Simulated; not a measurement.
# A defect in a wire: SiC wire along [110], 4 atoms a period, H-terminated, Au placed on top of one Si

Aim: how much does this defect scatter, and at which energies?

Main program and level: unnamed code; DFT PBE, plane waves, PAW; relaxation of a wire's period, in the first sound run; inputs show where later runs differ.

Report form: the programs' logs are mostly left out.

## Step 1: The starting structure

The cell holds 10 atoms: 6 H, 2 Si and 2 C. Cell: a = 11.580 Å, b = 10.749 Å, c = 3.097 Å, α = 90.0°, β = 90.0°, γ = 90.0°. Vacuum lies along a and b. The structure's axis is c.

As a file:

```cif
data_structure
_symmetry_space_group_name_H-M 'P 1'
_symmetry_Int_Tables_number 1
_cell_length_a 11.5800
_cell_length_b 10.7490
_cell_length_c 3.0971
_cell_angle_alpha 90.000
_cell_angle_beta 90.000
_cell_angle_gamma 90.000
_cell_volume 385.51
loop_
_atom_site_label
_atom_site_type_symbol
_atom_site_fract_x
_atom_site_fract_y
_atom_site_fract_z
_atom_site_occupancy
H1 H 0.29361 0.53963 0.00000 1
Si2 Si 0.36690 0.42797 0.00000 1
C3 C 0.65058 0.57204 0.00000 1
H4 H 0.70642 0.65711 0.00000 1
H5 H 0.70642 0.48696 0.00000 1
C6 C 0.46146 0.42797 0.50000 1
H7 H 0.48273 0.68370 0.50000 1
H8 H 0.51730 0.34289 0.50000 1
Si9 Si 0.55602 0.57204 0.50000 1
H10 H 0.29361 0.31631 0.00000 1
```

## Step 2: Relaxing the period

Band widths follow the bond lengths, so the wire is relaxed first. The atoms and the third cell vector are free; the box across stays fixed as vacuum. A Fermi-Dirac smearing is set since the result may be a metal. The pressure printed is a third of the stress's trace over the whole box, vacuum included; only the stress along the axis is relaxed.

File input.yaml:

```yaml
crystal:
  lattice:
    - [11.58, 0.0, 0.0]
    - [0.0, 10.749, 0.0]
    - [0.0, 0.0, 3.0971277016]
  atoms:
    - { symbol: H, position: [0.293609672, 0.539631589, 0.0] }
    - { symbol: Si, position: [0.36690025, 0.427970041, 0.0] }
    - { symbol: C, position: [0.650579007, 0.572035894, 0.0] }
    - { symbol: H, position: [0.706419447, 0.657111359, 0.0] }
    - { symbol: H, position: [0.706419447, 0.486960429, 0.0] }
    - { symbol: C, position: [0.461459836, 0.427970041, 0.5] }
    - { symbol: H, position: [0.482728843, 0.683697442, 0.5] }
    - { symbol: H, position: [0.517300276, 0.342894577, 0.5] }
    - { symbol: Si, position: [0.556019421, 0.572035894, 0.5] }
    - { symbol: H, position: [0.293609672, 0.316308494, 0.0] }
kpoints:
  mp_grid: { grid: [1, 1, 26] }
scf:
  occupations: { method: fermi_dirac, width: 0.05 }
hamiltonian:
  xc: pbe
relax:
  cell: { fix: [a, b, alpha, beta, gamma] }
  max_steps: 60
```

Started as:

```bash
dft run input.yaml --threads 4 --pin off --max-ram 16384MiB --backend cpu --events-out ev --progress --plain --runs-dir out
```

Wall time 17 s (4 threads of Arm Neoverse V1, shared host); peak memory 0.6 GiB.

Relaxation path:

| step | energy less that of the first step (eV) | largest force component (eV/Å) | pressure (GPa) | volume (Å³) |
| --- | --- | --- | --- | --- |
| 1 | 0.0000 | 1.1462 | -0.01 | 385.51 |
| 2 | -0.0792 | 0.1736 | -0.06 | 392.80 |
| 3 | -0.0882 | 0.0414 | -0.06 | 391.50 |
| 4 | -0.0901 | 0.1055 | 0.01 | 390.37 |
| 5 | -0.0908 | 0.0221 | 0.01 | 390.65 |
| 6 | -0.0909 | 0.0095 | -0.01 | 390.65 |
| 7* | -0.0933 | 0.0096 | 0.00 | 390.65 |

Relaxation steps marked * repeat the geometry before them on a plane-wave basis chosen anew for their cell, so energy and pressure can jump there.

The run keeps the 2 symmetry operations that it works with, so distortions that break them were not tested.

| cell as run | before | after | change |
| --- | --- | --- | --- |
| c (Å) | 3.097 | 3.138 | +1.3 % |

The atoms that moved most (Å, along periodic axes as changes of fractional coordinates times the final cell, across vacuum about the mean position):

| atom | dx | dy | dz | length |
| --- | --- | --- | --- | --- |
| H8 | -0.062 | 0.057 | 0.000 | 0.084 |
| H1 | -0.075 | -0.028 | 0.000 | 0.080 |
| H7 | 0.068 | 0.036 | 0.000 | 0.077 |
| C6 | -0.035 | 0.059 | 0.000 | 0.069 |
| H4 | 0.016 | -0.053 | 0.000 | 0.056 |
| Si9 | 0.052 | -0.012 | 0.000 | 0.053 |
| H10 | 0.023 | -0.045 | 0.000 | 0.051 |
| C3 | 0.000 | -0.019 | 0.000 | 0.019 |

This step gave:

* cell length along the wire: 3.138 Å

The cell's length comes to 3.138 Å with spin left out.

## Step 3: Bands of the perfect wire

This step: DFT PBE, plane waves, PAW; channels and complex bands of a perfect wire.

At the relaxed period the Bloch states of the perfect wire are found at each energy: those that move forward count the open channels, and those that decay describe how a disturbance dies away inside the wire itself. An energy step of 0.035 eV is under the 0.039 eV that the program asks for its thermal average at 300 K.

File input.yaml:

```yaml
crystal:
  lattice:
    - [11.58, 0.0, 0.0]
    - [0.0, 10.749, 0.0]
    - [0.0, 0.0, 3.1384471262]
  atoms:
    - { symbol: H, position: [0.287120246, 0.53706541, 0.0] }
    - { symbol: Si, position: [0.367589594, 0.428076052, 0.0] }
    - { symbol: C, position: [0.65061819, 0.570227072, 0.0] }
    - { symbol: H, position: [0.707816418, 0.652152796, 0.0] }
    - { symbol: H, position: [0.706842532, 0.487419408, 0.0] }
    - { symbol: C, position: [0.458408212, 0.433441899, 0.5] }
    - { symbol: H, position: [0.488619038, 0.687049105, 0.5] }
    - { symbol: H, position: [0.511971577, 0.348164295, 0.5] }
    - { symbol: Si, position: [0.560481325, 0.570918001, 0.5] }
    - { symbol: H, position: [0.295578739, 0.312101722, 0.0] }
kpoints:
  mp_grid: { grid: [1, 1, 26] }
scf:
  occupations: { method: fermi_dirac, width: 0.05 }
hamiltonian:
  xc: pbe
output:
  transmission:
    e_range: [-1.26, 1.26]
    de: 0.035
    kmesh: [1, 1]
    reduced_basis: true
    leads: [[0, 0]]
basis:
  ecutwfc: "350 eV"
```

It took 3.5 min on 4 threads; peak memory 1.1 GiB.

This step gave:

* channels at the energy nearest the Fermi level, one spin: 0
* slowest decay in the lead at the energy nearest the Fermi level: 0.2779 Å⁻¹
* band gap: 4.616 eV

The open channels of the lead, one spin stays at 0 for energy from -1.26 to 1.26 eV.

The slowest values at each energy, most degenerate partners merged, listed up to 1.5 1/Å. Table of Im kz of the slowest decaying states by energy, zero at the Fermi level:

| energy (eV) | decay 1 (Å⁻¹) | decay 2 (Å⁻¹) | decay 3 (Å⁻¹) | decay 4 (Å⁻¹) |
| --- | --- | --- | --- | --- |
| -1.190 | 0.239 | 0.272 | 0.629 | 0.656 |
| -1.015 | 0.251 | 0.275 | 0.629 | 0.653 |
| -0.805 | 0.263 | 0.279 | 0.628 | 0.649 |
| -0.595 | 0.272 | 0.280 | 0.625 | 0.643 |
| -0.385 | 0.279 | 0.282 | 0.621 | 0.636 |
| -0.210 | 0.280 | 0.285 | 0.617 | 0.629 |
| 0.000 | 0.278 | 0.290 | 0.610 | 0.621 |
| 0.210 | 0.275 | 0.293 | 0.602 | 0.611 |
| 0.385 | 0.271 | 0.294 | 0.594 | 0.602 |
| 0.595 | 0.265 | 0.295 | 0.584 | 0.590 |
| 0.805 | 0.257 | 0.294 | 0.572 | 0.576 |
| 1.015 | 0.247 | 0.292 | 0.559 | 0.561 |
| 1.190 | 0.237 | 0.289 | 0.547 | 0.548 |

By hand: a barrier of this wire, of length L, would pass T ∝ exp(−2κL) at this energy; with κ = 0.278 Å⁻¹ one decade takes ln 10 / (2κ) = 4.14 Å.

At the computed energy nearest the Fermi level there are 0 channels a spin; the gap is 4.62 eV.

## Step 4: Relaxing the junction

This step: DFT PBE, plane waves, PAW; relaxation of a junction in a wire, ends held.

System of this step: SiC wire along [110], 4 atoms a period, H-terminated, Au placed on top of one Si. The cell holds 91 atoms: 54 H, 18 Si, 18 C and 1 Au. Cell: a = 11.580 Å, b = 10.749 Å, c = 28.246 Å, α = 90.0°, β = 90.0°, γ = 90.0°. Regions: held atoms, 60 atoms (36 H, 12 Si and 12 C); free atoms, 31 atoms (18 H, 6 Si, 6 C and 1 Au). Vacuum lies along a and b. The structure's axis is c.

31 atoms at the defect are free to relax, while 60 stay where the perfect wire has them, so that the ends still repeat as a lead. The cutoff is set under the files' recommended one to save time.

File input.yaml:

```yaml
crystal:
  lattice:
    - [11.58, 0.0, 0.0]
    - [0.0, 10.749, 0.0]
    - [0.0, 0.0, 28.246024136]
  atoms:
    - { symbol: H, position: [0.287120246, 0.53706541, 0.0] }
    - { symbol: Si, position: [0.367589594, 0.428076052, 0.0] }
    - { symbol: C, position: [0.65061819, 0.570227072, 0.0] }
    - { symbol: H, position: [0.707816418, 0.652152796, 0.0] }
    - { symbol: H, position: [0.706842532, 0.487419408, 0.0] }
    - { symbol: C, position: [0.458408212, 0.433441899, 0.055555556] }
    - { symbol: H, position: [0.488619038, 0.687049105, 0.055555556] }
    - { symbol: H, position: [0.511971577, 0.348164295, 0.055555556] }
    - { symbol: Si, position: [0.560481325, 0.570918001, 0.055555556] }
    - { symbol: H, position: [0.295578739, 0.312101722, 0.0] }
    - { symbol: H, position: [0.287120246, 0.53706541, 0.111111111] }
    - { symbol: Si, position: [0.367589594, 0.428076052, 0.111111111] }
    - { symbol: C, position: [0.65061819, 0.570227072, 0.111111111] }
    - { symbol: H, position: [0.707816418, 0.652152796, 0.111111111] }
    - { symbol: H, position: [0.706842532, 0.487419408, 0.111111111] }
    - { symbol: C, position: [0.458408212, 0.433441899, 0.166666667] }
    - { symbol: H, position: [0.488619038, 0.687049105, 0.166666667] }
    - { symbol: H, position: [0.511971577, 0.348164295, 0.166666667] }
    - { symbol: Si, position: [0.560481325, 0.570918001, 0.166666667] }
    - { symbol: H, position: [0.295578739, 0.312101722, 0.111111111] }
    - { symbol: H, position: [0.287120246, 0.53706541, 0.222222222] }
    - { symbol: Si, position: [0.367589594, 0.428076052, 0.222222222] }
    - { symbol: C, position: [0.65061819, 0.570227072, 0.222222222] }
    - { symbol: H, position: [0.707816418, 0.652152796, 0.222222222] }
    - { symbol: H, position: [0.706842532, 0.487419408, 0.222222222] }
    - { symbol: C, position: [0.458408212, 0.433441899, 0.277777778] }
    - { symbol: H, position: [0.488619038, 0.687049105, 0.277777778] }
    - { symbol: H, position: [0.511971577, 0.348164295, 0.277777778] }
    - { symbol: Si, position: [0.560481325, 0.570918001, 0.277777778] }
    - { symbol: H, position: [0.295578739, 0.312101722, 0.222222222] }
[... 55 atom lines left out ...]
    - { symbol: C, position: [0.458408212, 0.433441899, 0.944444444] }
    - { symbol: H, position: [0.488619038, 0.687049105, 0.944444444] }
    - { symbol: H, position: [0.511971577, 0.348164295, 0.944444444] }
    - { symbol: Si, position: [0.560481325, 0.570918001, 0.944444444] }
    - { symbol: H, position: [0.295578739, 0.312101722, 0.888888889] }
    - { symbol: Au, position: [0.697460521, 0.747060822, 0.5], spin: 0.4 }
magnetization:
  spin_polarized: true
kpoints:
  mp_grid: { grid: [1, 1, 1] }
scf:
  occupations: { method: fermi_dirac, width: 0.1 }
hamiltonian:
  xc: pbe
relax:
  constraints:
    - { sites: [0, 1, 2, 3, 4, 5, 6, 7, 8, 9, 10, 11, 12, 13, 14, 15, 16, 17, 18, 19, 20, 21, 22, 23, 24, 25, 26, 27, 28, 29, 60, 61, 62, 63, 64, 65, 66, 67, 68, 69, 70, 71, 72, 73, 74, 75, 76, 77, 78, 79, 80, 81, 82, 83, 84, 85, 86, 87, 88, 89] }
  f_tol: 0.06
  max_steps: 35
basis:
  ecutwfc: "350 eV"
```

It took 7.4 min on 4 threads; peak memory 3.4 GiB.

Relaxation path:

| step | energy less that of the first step (eV) | largest force component (eV/Å) |
| --- | --- | --- |
| 1 | 0.0000 | 2.7952 |
| 2 | -0.5763 | 1.2128 |
| 3 | -0.7655 | 0.5421 |
| 4 | -0.8514 | 0.2353 |
| 5 | -0.8917 | 0.1460 |
| 6 | -0.9116 | 0.1004 |
| 7 | -0.9302 | 0.0996 |
| 8 | -0.9541 | 0.1527 |
| 9 | -0.9877 | 0.2116 |
| 10 | -1.0354 | 0.3111 |
| 11 | -1.0901 | 0.4127 |
| 12 | -1.1675 | 0.5160 |
| 13 | -1.2045 | 0.5329 |
| 14 | -1.2578 | 0.3529 |
| 15 | -1.2671 | 0.4543 |
| 16 | -1.2890 | 0.0543 |
| 17 | -1.2890 | 0.0542 |
| 18 | -1.2910 | 0.0227 |

The atoms that moved most (Å):

| atom | dx | dy | dz | length |
| --- | --- | --- | --- | --- |
| Au91 | -1.609 | 0.900 | -0.017 | 1.844 |
| H44 | 0.117 | -0.142 | -0.023 | 0.185 |
| H54 | 0.101 | -0.123 | 0.025 | 0.162 |
| H45 | -0.028 | -0.142 | -0.023 | 0.146 |
| H55 | -0.028 | -0.125 | 0.028 | 0.131 |
| H50 | -0.050 | 0.092 | 0.020 | 0.107 |
| H41 | 0.029 | 0.098 | -0.011 | 0.103 |
| C43 | 0.050 | -0.086 | -0.017 | 0.101 |

This step gave:

| Quantity | Value |
| --- | --- |
| energy at zero smearing | -29975.2609 eV |
| total moment | 0.9588 μB |
| absolute moment | 1.015 μB |

The largest force component on a free atom ends at 0.023 eV/Å, under the limit of 0.06. Au ends nearest to H at 1.76 Å and Si at 2.84 Å.

(Part 1 of 2 ends here.)

[Logs are printed without paths, hosts, clocks, repeated set-up lines and the standing remarks that a program may print on its own settings, such as how far it seeks lower states.]

[Hosts, paths, dates, database ids (printed as entryN), source tags and the programs' standing remarks are cut or masked in the printed files.]
